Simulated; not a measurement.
**Photoemission of Si(111) with OH on 25 % of the top atoms and H on the rest, oxygen in 3 back bonds**

Aim: core-level components, unfolded bands and work function of Si(111) with OH on 25 % of the top atoms and H on the rest, oxygen in 3 back bonds.

Program: an electronic-structure code. Level of theory: DFT, PBE, plane-wave PAW, scalar-relativistic; PAW set soft_1, in the first sound run; inputs show where later runs differ. Results are calculated unless marked as measured.

This is a report of a sequence of runs, with most program output left out.

**1. The structure**

The cell holds 36 atoms: 8 H, 4 O and 24 Si. Cell: a = 7.679 Å, b = 7.679 Å, c = 25.534 Å, α = 90.0°, β = 90.0°, γ = 60.0°. It derives from Si. How the cell was made: terminated face; group: OH; share of top atoms: 0.25; rest: H; oxygen in back bonds: 3; lower face: H. Regions: ad, 8 atoms (4 O and 4 H); L1, 4 atoms (4 Si); L2, 4 atoms (4 Si); L3, 4 atoms (4 Si); mid, 4 atoms (4 Si); rest, 12 atoms (8 Si and 4 H). Vacuum lies along c.

**2. Relaxation**

Levels and vacuum steps follow bond lengths, so the atoms are relaxed first. 12 atoms are held to stand for the bulk. A dipole correction cancels the field between unlike faces.

Input file input.yaml:

```yaml
crystal:
  lattice:
    - [7.6791796437, 0.0, 0.0]
    - [3.8395898218, 6.6503646517, 0.0]
    - [0.0, 0.0, 25.5337769138]
  atoms:
    - { symbol: H, position: [0.114595574, 0.0, 0.725853327] }
    - { symbol: O, position: [0.0, 0.0, 0.710187802] }
    - { symbol: H, position: [0.5, 0.0, 0.661233039] }
    - { symbol: H, position: [0.0, 0.5, 0.661233039] }
    - { symbol: H, position: [0.5, 0.5, 0.661233039] }
    - { symbol: Si, position: [0.0, 0.0, 0.642826048] }
    - { symbol: O, position: [0.897870705, 0.20425859, 0.631395053] }
    - { symbol: O, position: [0.897870705, 0.897870705, 0.631395053] }
[... 24 atom lines left out ...]
    - { symbol: H, position: [0.0, 0.0, 0.274146673] }
    - { symbol: H, position: [0.5, 0.0, 0.274146673] }
    - { symbol: H, position: [0.0, 0.5, 0.274146673] }
    - { symbol: H, position: [0.5, 0.5, 0.274146673] }
kpoints:
  mp_grid: { grid: [3, 3, 1] }
scf:
  occupations: { method: fermi_dirac, width: 0.02 }
  n_extra_bands: 25
hamiltonian:
  xc: pbe
  pseudopotentials: { kind: paw, paw: { folder: soft_1 } }
output:
  forces: true
  write_potential: true
  volumetric_format: []
efield:
  axis: 3
  dipole_correction: true
relax:
  f_tol: 0.03
  max_steps: 70
  constraints: [{ sites: [24, 25, 26, 27, 28, 29, 30, 31, 32, 33, 34, 35] }]
```

The run is started by

```console
$ dft run input.yaml --threads 4 --pin off --max-ram 11264MiB --backend cpu --events-out ev --progress --plain --runs-dir out
```

Run time: 9 min. Hardware: 4 threads of Intel Xeon at 2.50GHz (Skylake/Cascade Lake), shared host; peak memory 2.5 GiB.

Step by step:

| step | energy less that of the first step (eV) | largest force component (eV/Å) |
| --- | --- | --- |
| 1 | 0.0000 | 14.9636 |
| 2 | -4.1899 | 9.4275 |
| 3 | -5.6568 | 4.3100 |
| 4 | -5.9467 | 0.7341 |
| 5 | -5.9567 | 0.7514 |
| 6 | -5.9745 | 0.4807 |
| 7 | -5.9960 | 0.2478 |
| 8 | -6.0767 | 0.9158 |
| 9 | -6.2170 | 1.3662 |
| 10 | -6.4396 | 1.5206 |
| 11 | -6.7072 | 0.9891 |
| 12 | -6.9431 | 0.7224 |
| 13 | -7.0331 | 0.2046 |
| 14 | -7.0487 | 0.1076 |
| 15 | -7.0514 | 0.0496 |
| 16 | -7.0533 | 0.0247 |
| 17 | -7.0532 | 0.1598 |
| 18 | -7.0535 | 0.0339 |
| 19 | -7.0536 | 0.0345 |
| 20 | -7.0536 | 0.0169 |
| 21 | -7.0536 | 0.0170 |

Relaxation step 17 was tried and not accepted.

The atoms that moved most (Å):

| atom | dx | dy | dz | length |
| --- | --- | --- | --- | --- |
| O7 | 0.928 | -0.232 | -0.355 | 1.020 |
| O9 | -0.619 | -0.724 | -0.294 | 0.997 |
| O8 | -0.305 | 0.861 | -0.212 | 0.938 |
| Si12 | 0.172 | -0.380 | -0.031 | 0.418 |
| Si16 | -0.035 | -0.402 | 0.040 | 0.405 |
| Si10 | -0.400 | 0.014 | -0.039 | 0.402 |
| Si15 | -0.300 | 0.211 | 0.088 | 0.377 |
| Si11 | 0.218 | 0.305 | -0.024 | 0.375 |

Numbers from this step:

- free energy: -17657.7834 eV
- Fermi energy: 0.1884 eV
- symmetry operations: 1
- gap on the k-mesh: 1.183 eV
- ionisation potential, upper face: 4.619 eV
- upper vacuum level less the lowest empty level (Kohn–Sham affinity): 3.436 eV
- ionisation potential, lower face: 4.787 eV

The relaxation ends 196 meV an atom lower, with a largest force component of 0.017 eV/Å on the free atoms.

**3. Bands by layer**

This is the main run. States are solved along the surface zone's path and weighed by where they lie along the normal, since photoemission sees the top layers. The cell holds 4 small cells, so the bands are unfolded.

Input file input.yaml:

```yaml
crystal:
  lattice:
    - [7.6791796437, 0.0, 0.0]
    - [3.8395898218, 6.6503646517, 0.0]
    - [0.0, 0.0, 25.5337769138]
  atoms:
    - { symbol: H, position: [0.1108539049, 0.0004383528, 0.7274223249] }
    - { symbol: O, position: [-0.0017069618, 0.0039982613, 0.7093372354] }
    - { symbol: H, position: [0.4563586247, 0.0012372154, 0.6650080987] }
    - { symbol: H, position: [0.0037760495, 0.5300351698, 0.6653313942] }
    - { symbol: H, position: [0.5381082809, 0.4596730066, 0.665078189] }
    - { symbol: Si, position: [0.0038191778, -0.0023624065, 0.6456018994] }
    - { symbol: O, position: [1.0361652197, 0.1693833837, 0.6174965781] }
    - { symbol: O, position: [0.7933848596, 1.0273503429, 0.62309914] }
[... 24 atom lines left out ...]
    - { symbol: H, position: [0.0, 0.0, 0.274146673] }
    - { symbol: H, position: [0.5, 0.0, 0.274146673] }
    - { symbol: H, position: [0.0, 0.5, 0.274146673] }
    - { symbol: H, position: [0.5, 0.5, 0.274146673] }
kpoints:
  mp_grid: { grid: [3, 3, 1] }
scf:
  occupations: { method: fermi_dirac, width: 0.02 }
  n_extra_bands: 38
hamiltonian:
  xc: pbe
  pseudopotentials: { kind: paw, paw: { folder: soft_1 } }
output:
  forces: true
  write_potential: true
  volumetric_format: []
  dos:
    projected:
      site_lists:
        adsorbate: [1, 0, 6, 7, 8, 2, 3, 4]
        layer_1: [5, 9, 10, 11]
        layer_2: [12, 13, 14, 15]
        layer_3: [16, 17, 18, 19]
        middle: [20, 21, 22, 23]
        other_layers: [24, 25, 26, 27, 28, 29, 30, 31, 32, 33, 34, 35]
    de: 0.05
    e_range: [-30, 12]
    method: { smearing: { sigma: 0.12, scheme: gaussian } }
  eigenstates:
    kpoints:
      - [0.33333333, -0.33333333, 0.0]
      - [0.25, -0.375, 0.0]
      - [0.16666667, -0.41666667, 0.0]
      - [0.08333333, -0.45833333, 0.0]
      - [0.0, 0.5, 0.0]
      - [-0.08333333, 0.45833333, 0.0]
      # [... 29 more points ...]
      - [0.25, 0.5, 0.0]
      - [0.29166667, -0.41666667, 0.0]
    e_range: [-8.0, 6.0]
    unfold:
      supercell_matrix: [[2, 0, 0], [0, 2, 0], [0, 0, 1]]
      layers:
        axis: 3
        edges: [0.117491, 0.380882, 0.385428, 0.611966, 0.612066, 0.884075]
efield:
  axis: 3
  dipole_correction: true
```

It took 6.9 min on 4 threads; peak memory 5.1 GiB; 27 min of CPU time.

This step gave:

```
Fermi energy                                   : 0.1885 eV
zero of energy                                 : valence-band maximum
share of occupied states in no projected shell : 0.0124 of the occupied states in the window
```

A(k,E), total over k along the path and E. Zero: valence-band maximum.

Ten even steps from '_' (0.05 eV⁻¹) to '@' (4.47 eV⁻¹), each cell a mean:
```
++==------====++**%%@@##****##**++--::--::..::::--==**++++++
========------------==**++****++==--====++==::::====::::====
::::............____..::==--....--==----==++****++==::::::::
________________________..________..----==--====--....______
________________________________________........____________
____________________________________________________________
____________________..==**++::______________________________
________________..--**######**==--::..______....____________
........::::--==**##%%@@%%@@@@##++++====--::............::..
......::::::--++****##++--==**##**++++==========--::........
......::::::==++==++==......--====--==++============::::....
--------==**++==++==..______..--====::--++++****++++==------
--==++**##**======..__________..--==----::::::::--====++==--
++++++**++--====--------------------==--::::::::::--==++++++
####**++++++====--::::::::::::::--==--++++++++******########
******++==--==--::::::::::::::::::--==------------====++****
--::::--::----::::::::::----::::::----==----==------::::::--
........----::::::::::........::::::::--::..................
....::----::::::::::::::..::::::::::::::==::................
::--==------::::::::::::--::::::::::::::::--::......::::::::
====--::::::--::::::..........::::::::::::::--==============
____..::::..____....::::::::......____..::--::::::::....____
```
Columns: k along the path (Å⁻¹) from 0 to 2.58; rows upwards: E (eV) from -7.10 to 3.10.

A(k,E), top over k along the path and E. Zero: valence-band maximum.

Values in eV⁻¹, 12 rows by 16 columns, each cell a mean:
```
0.26 0.21 0.19 0.20 0.23 0.29 0.33 0.31 0.24 0.19 0.17 0.14 0.13 0.16 0.21 0.26
0.07 0.08 0.08 0.07 0.07 0.09 0.12 0.11 0.09 0.10 0.11 0.15 0.16 0.12 0.09 0.07
0.01 0.01 0.01 0.01 0.01 0.02 0.04 0.03 0.02 0.01 0.02 0.03 0.04 0.03 0.01 0.01
0.01 0.01 0.01 0.01 0.01 0.03 0.05 0.04 0.03 0.02 0.02 0.02 0.02 0.02 0.01 0.01
0.13 0.13 0.14 0.17 0.23 0.27 0.28 0.27 0.24 0.19 0.16 0.14 0.11 0.12 0.14 0.13
0.16 0.15 0.16 0.18 0.17 0.21 0.22 0.22 0.20 0.17 0.17 0.18 0.19 0.18 0.16 0.16
0.19 0.26 0.24 0.20 0.20 0.14 0.13 0.14 0.17 0.23 0.19 0.16 0.15 0.17 0.22 0.19
0.61 0.48 0.47 0.54 0.52 0.49 0.45 0.46 0.49 0.49 0.50 0.52 0.53 0.54 0.55 0.64
0.70 0.80 0.78 0.69 0.67 0.69 0.71 0.69 0.66 0.68 0.70 0.73 0.78 0.74 0.73 0.68
0.39 0.36 0.42 0.46 0.44 0.42 0.42 0.43 0.45 0.46 0.46 0.44 0.41 0.41 0.41 0.41
0.38 0.40 0.41 0.41 0.41 0.39 0.38 0.38 0.40 0.45 0.43 0.40 0.38 0.40 0.37 0.37
0.17 0.19 0.18 0.19 0.23 0.28 0.30 0.30 0.27 0.23 0.18 0.15 0.15 0.16 0.17 0.16
```
Columns: k along the path (Å⁻¹) from 0 to 2.58; rows upwards: E (eV) from -7.10 to 3.10.

A(k,E), middle over k along the path and E. Zero: valence-band maximum.

Ten even steps from '_' (0.03 eV⁻¹) to '@' (2.73 eV⁻¹), each cell a mean:
```
====------==++****%%@@########++==------::::::::--==**++++==
++++++====------==--==++++++**++------======::::--==::--==++
::::::::........____..--++==....--==------==++++++==::::::::
______________________......______..--============....______
________________________________________....::..____________
____________________________________________________________
____________________..--++==::______________________________
__________________--++******++----::..______......__________
::::::::::----==****%%@@@@@@@@##========--::::......::::::::
::::::::::::==++****##++--==**####++============--::::....::
..::::::::::==========::..::--======++++====--======--::::..
--------==++========..______..----------++******++====------
--==++++++++====--..__________..--------::::::::--========--
==--------------::::::::::::::::::::::::::::......::------==
------------::--::..............::--::::::::::::----==------
======--::::==::..................::--::..::::::::::::======
--::::::::::::......................::--::::::::::::::::::--
........::--........____________......::::..__________......
......----..............................--::................
::------::::..............................::::........::::::
==--::....::::::::................::::::....--========--====
____..::::..______................____..::::::::::::....____
```
Columns: k along the path (Å⁻¹) from 0 to 2.58; rows upwards: E (eV) from -7.10 to 3.10.

A(k,E), bottom over k along the path and E. Zero: valence-band maximum.

Ten even steps from '0' (0.01 eV⁻¹) to '9' (1.68 eV⁻¹), each cell a mean:
```
332222345784335542121111144333
222221111135555444444322441122
000000000001320023334566431100
000000000000000000122223200000
000000000000000000000111000000
000000000000000000000000000000
000000000015863100000000000000
000000000367776431000000000000
000001125677568644431100000000
000001245553124654444433210000
000111353420001332343344431000
222136624300000233113444444222
223475344000000034221111244422
445742451222222213521111114544
998556311000000011256666667799
333321100000000000111222222333
100000100000110000110001000001
000012111111001111220000000000
000121111111111221112100000000
002222211222222211111310000000
442112211110000111122134444444
000221000000000000001221111000
```
Columns: k along the path (Å⁻¹) from 0 to 2.58; rows upwards: E (eV) from -7.10 to 3.10.

Peaks of A(k,E) at the labelled points: for each region the eleven nearest the zero at most, each over 6 % of that point's highest, less those above the energy where the solved bands run out; weight and spread sum the levels within three half widths or 0.3 eV, so near peaks share levels. Peaks of the spectral function, the first 40 of 127 rows:

| point | weight on | E (eV) | A (1/eV) | weight near the peak | rms spread of levels (eV) |
| --- | --- | --- | --- | --- | --- |
| K | total | -2.9 | 3.906 | 1.254 | 0.098 |
| K | total | -2.32 | 3.077 | 1 | 0.127 |
| K | total | -1.86 | 1.53 | 0.435 | 0.094 |
| K | total | -1.36 | 1.463 | 0.407 | 0.049 |
| K | total | -0.92 | 1.491 | 0.519 | 0.077 |
| K | total | -0.78 | 1.185 | 0.519 | 0.077 |
| K | total | 2.24 | 2.944 | 1.097 | 0.111 |
| K | total | 2.42 | 1.799 | 1.428 | 0.191 |
| K | total | 2.68 | 3.049 | 1.731 | 0.161 |
| K | total | 2.82 | 3.413 | 1.675 | 0.125 |
| K | total | 2.96 | 2.66 | 1.353 | 0.105 |
| K | top | -3.46 | 1.127 | 0.444 | 0.13 |
| K | top | -3.14 | 0.614 | 0.31 | 0.165 |
| K | top | -2.9 | 0.659 | 0.257 | 0.115 |
| K | top | -2.58 | 0.279 | 0.069 | 0.081 |
| K | top | -1.86 | 0.238 | 0.062 | 0.078 |
| K | top | -1.34 | 0.275 | 0.093 | 0.067 |
| K | top | -0.92 | 0.369 | 0.115 | 0.073 |
| K | top | 2.24 | 0.2 | 0.074 | 0.118 |
| K | top | 2.7 | 0.466 | 0.239 | 0.147 |
| K | top | 2.8 | 0.445 | 0.222 | 0.119 |
| K | middle | -2.9 | 2.232 | 0.732 | 0.096 |
| K | middle | -2.32 | 2.016 | 0.639 | 0.12 |
| K | middle | -2.1 | 0.652 | 0.775 | 0.21 |
| K | middle | -1.86 | 1.085 | 0.307 | 0.091 |
| K | middle | -1.36 | 1.098 | 0.295 | 0.043 |
| K | middle | -0.92 | 1.017 | 0.374 | 0.078 |
| K | middle | -0.78 | 0.899 | 0.374 | 0.078 |
| K | middle | 2.24 | 2.292 | 0.827 | 0.105 |
| K | middle | 2.42 | 1.218 | 1.015 | 0.19 |
| K | middle | 2.66 | 1.864 | 0.908 | 0.148 |
| K | middle | 2.8 | 1.867 | 0.965 | 0.13 |
| K | bottom | -3.76 | 2.971 | 1.095 | 0.147 |
| K | bottom | -3.46 | 1.619 | 1.179 | 0.185 |
| K | bottom | -3.26 | 0.893 | 0.486 | 0.106 |
| K | bottom | -2.9 | 0.997 | 0.261 | 0.062 |
| K | bottom | -2.32 | 0.907 | 0.263 | 0.102 |
| K | bottom | -1.88 | 0.203 | 0.063 | 0.104 |
| K | bottom | 2.24 | 0.425 | 0.183 | 0.126 |
| K | bottom | 2.44 | 0.402 | 0.246 | 0.182 |

The DOS has structure finer than the step of the table below, so its rows give means over 1 eV, whole bins alone (the curve runs from -23.4 to 5.22 eV). Peaks (eV: height): total -3.5: 23.6, -2.4: 24.1, -1.3: 18.8, 4.4: 30.1; Si 3p -2.4: 20.4, -1.6: 13.8, -1.3: 16.4, 4.4: 15.1; Si 3s -10.6: 6.64, -9.6: 6.87, -9.1: 10.7, -8.4: 5.84; O 2p -7.5: 3.00, -5.8: 6.13, -4.4: 7.56, -3.5: 5.89; H 1s -5.9: 1.25, -3.8: 3.63, -2.5: 1.53, 3.8: 1.84.

DOS against E, zero at the valence-band maximum; means over each step; values in states/eV/cell:

| E (eV) | total | Si 3p | Si 3s | O 2p | H 1s | O 2s |
| --- | --- | --- | --- | --- | --- | --- |
| -22 | 0.969 | 0.0567 | 0.199 | 0.0276 | 0.0483 | 0.625 |
| -21 | 2.89 | 0.324 | 0.253 | 0.0701 | 0.194 | 2.02 |
| -20 | 4.14 | 0.704 | 0.183 | 0.0442 | 0.0110 | 3.17 |
| -19 | 0 | 0 | 0 | 0 | 0 | 0 |
| -18 | 0 | 0 | 0 | 0 | 0 | 0 |
| -17 | 0 | 0 | 0 | 0 | 0 | 0 |
| -16 | 0 | 0 | 0 | 0 | 0 | 0 |
| -15 | 0 | 0 | 0 | 0 | 0 | 0 |
| -14 | 0 | 0 | 0 | 0 | 0 | 0 |
| -13 | 0 | 0 | 0 | 0 | 0 | 0 |
| -12 | 0.0744 | 0.00348 | 0.0645 | 0.00394 | 0.00154 | 5.4e-5 |
| -11 | 3.90 | 0.550 | 2.70 | 0.482 | 0.106 | 0.0146 |
| -10 | 8.14 | 1.62 | 4.96 | 1.14 | 0.281 | 0.0668 |
| -9 | 9.57 | 2.21 | 5.44 | 1.32 | 0.462 | 0.0585 |
| -8 | 7.50 | 2.00 | 3.40 | 1.44 | 0.533 | 0.0590 |
| -7 | 8.49 | 3.11 | 3.21 | 1.41 | 0.581 | 0.0815 |
| -6 | 11.5 | 4.43 | 3.29 | 2.71 | 0.765 | 0.166 |
| -5 | 8.23 | 2.92 | 1.33 | 3.00 | 0.730 | 0.131 |
| -4 | 16.9 | 8.07 | 1.17 | 5.63 | 1.73 | 0.0658 |
| -3 | 14.8 | 10.5 | 0.911 | 1.78 | 1.35 | 0.0275 |
| -2 | 16.1 | 14.1 | 0.740 | 0.509 | 0.554 | 0.0304 |
| -1 | 12.8 | 10.9 | 0.357 | 0.734 | 0.425 | 0.0541 |
| 0 | 1.98 | 1.84 | 0.0237 | 0.0570 | 0.00527 | 0.00340 |
| 1 | 1.77 | 1.02 | 0.426 | 0.0134 | 0.0370 | 0.0164 |
| 2 | 9.92 | 5.53 | 2.31 | 0.165 | 0.348 | 0.0983 |
| 3 | 17.2 | 9.69 | 2.99 | 0.161 | 0.796 | 0.122 |
| 4 | 22.8 | 12.3 | 2.48 | 0.231 | 1.44 | 0.182 |

Simulated valence spectra by photon energy, shown to 13 eV, since a deeper line would dwarf them at some energies; the 100 % can be that line's tail at the edge; this run's widths, added to any smearing of the DOS itself: Gaussian 0.15 eV, Lorentzian 0.2 eV. Intensity against binding energy, zero at the valence-band maximum; values in % of the maximum within 13 eV:

| binding energy (eV) | 21.2 eV | 40.8 eV | 1486.7 eV | 5414.7 eV | 5950 eV |
| --- | --- | --- | --- | --- | --- |
| -1.0 | 0.598 | 0.527 | 0.631 | 0.361 | 0.352 |
| -0.5 | 0.899 | 0.790 | 1.02 | 0.525 | 0.509 |
| 0.0 | 2.24 | 1.97 | 3.39 | 1.33 | 1.27 |
| 0.5 | 8.77 | 8.17 | 11.2 | 4.48 | 4.27 |
| 1.0 | 22.9 | 19.4 | 24.9 | 10.7 | 10.3 |
| 1.5 | 19.2 | 15.9 | 27.6 | 13.0 | 12.5 |
| 2.0 | 17.0 | 13.5 | 27.4 | 13.2 | 12.7 |
| 2.5 | 30.3 | 20.8 | 33.0 | 17.0 | 16.5 |
| 3.0 | 37.4 | 28.0 | 27.5 | 15.2 | 14.8 |
| 3.5 | 92.3 | 79.2 | 39.4 | 23.5 | 23.0 |
| 4.0 | 80.4 | 76.5 | 29.0 | 17.7 | 17.3 |
| 4.5 | 88.9 | 89.0 | 34.4 | 22.4 | 22.1 |
| 5.0 | 54.2 | 52.4 | 31.7 | 24.1 | 23.9 |
| 5.5 | 50.8 | 50.1 | 34.7 | 27.9 | 27.6 |
| 6.0 | 46.1 | 45.4 | 54.8 | 48.1 | 47.9 |
| 6.5 | 27.3 | 22.9 | 61.3 | 56.8 | 56.6 |
| 7.0 | 21.5 | 19.8 | 42.7 | 40.1 | 40.0 |
| 7.5 | 40.7 | 40.7 | 48.2 | 43.0 | 42.8 |
| 8.0 | 25.2 | 23.5 | 41.3 | 39.2 | 39.1 |
| 8.5 | 26.6 | 24.9 | 54.9 | 53.7 | 53.6 |
| 9.0 | 28.2 | 26.9 | 87.7 | 87.3 | 87.3 |
| 9.5 | 27.5 | 27.8 | 83.4 | 81.0 | 80.9 |
| 10.0 | 22.8 | 22.9 | 66.9 | 66.1 | 66.0 |
| 10.5 | 19.2 | 20.1 | 59.5 | 58.5 | 58.5 |
| 11.0 | 7.16 | 8.02 | 32.2 | 32.3 | 32.2 |
| 11.5 | - | 2.61 | 12.3 | 12.4 | 12.4 |
| 12.0 | - | 0.829 | 2.57 | 2.49 | 2.49 |
| 12.5 | - | 0.533 | 1.43 | 1.35 | 1.35 |

(Part 1 of 3 ends here.)

[Logs are printed without paths, hosts, clocks, repeated set-up lines and the standing remarks that a program may print on its own settings, such as how far it seeks lower states.]

[Hosts, paths, dates, database ids (printed as entryN), source tags and the programs' standing remarks are cut or masked in the printed files.]

[Maps of the electrostatic potential energy from the program leave out the sawtooth potential of an applied field or a dipole correction, so their vacuum need not be flat; work functions include it.]
